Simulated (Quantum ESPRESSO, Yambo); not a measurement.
Two runs on Te2Mo (2H monolayer).

The cell holds 3 atoms: 1 Mo and 2 Te. Cell: a = 3.560 Å, b = 3.560 Å, c = 17.000 Å, α = 90.0°, β = 90.0°, γ = 120.0°. Vacuum lies along c.

```xyz
3
Lattice="3.5604 0.0000 0.0000 -1.7802 3.0834 0.0000 0.0000 0.0000 17.0000" Properties=species:S:1:pos:R:3
Mo    0.0000    2.0556    8.5000
Te    1.7802    1.0278   10.3104
Te    1.7802    1.0278    6.6896
```

The structure was relaxed with PBE. The runs that relaxed it are not among those shown. Spin-orbit coupling is left out unless a run names it.

The first (Yambo, G0W0 on PBE, norm-conserving files, 6×6×1 mesh, 146 bands, screening to 108.8 eV, Godby-Needs plasmon pole) moved the gap on the mesh from 1.07 eV to 1.73 eV.

**Question.** What gap does the second give (Yambo, one-shot Hartree-Fock on PBE, norm-conserving files, 6×6×1 mesh, 146 bands, static)?

5.32 eV, that is +3.59 eV from the first. Without screening, exchange opens the gap far too much.

The many-body steps are scalar-relativistic: spin-orbit coupling is not in them.

Wall times in the study that this comes from, which may hold more runs than are used here (Te2Mo, 3 atoms, cutoff 88 Ry), all on 4 MPI ranks of Intel Xeon Platinum 8259CL at 2.50GHz (Skylake/Cascade Lake), shared host:

| program | run | level | k-mesh | bands | wall time |
| --- | --- | --- | --- | --- | --- |
| Quantum ESPRESSO's pw.x | SCF | PBE | 12×12×1 | – | 3.3 min |
| Quantum ESPRESSO's pw.x | states at fixed density | PBE | 6×6×1 | 279 | 4.1 min |

Each time is that of one step. Some steps read the files of earlier runs, which need not all be listed here.

[Paths, hosts, dates, memory and timing lines, banners, echoed tables and standing remarks are left out of the program output.]

[Logs are printed without paths, hosts, clocks, repeated set-up lines and the standing remarks that a program may print on its own settings, such as how far it seeks lower states.]

[Runs of the session that timed out or met a known fault of the program may be left out.]

[Hosts, paths, dates, database ids (printed as entryN), source tags and the programs' standing remarks are cut or masked in the printed files.]

[This study's Quantum ESPRESSO runs used version 7.5.]
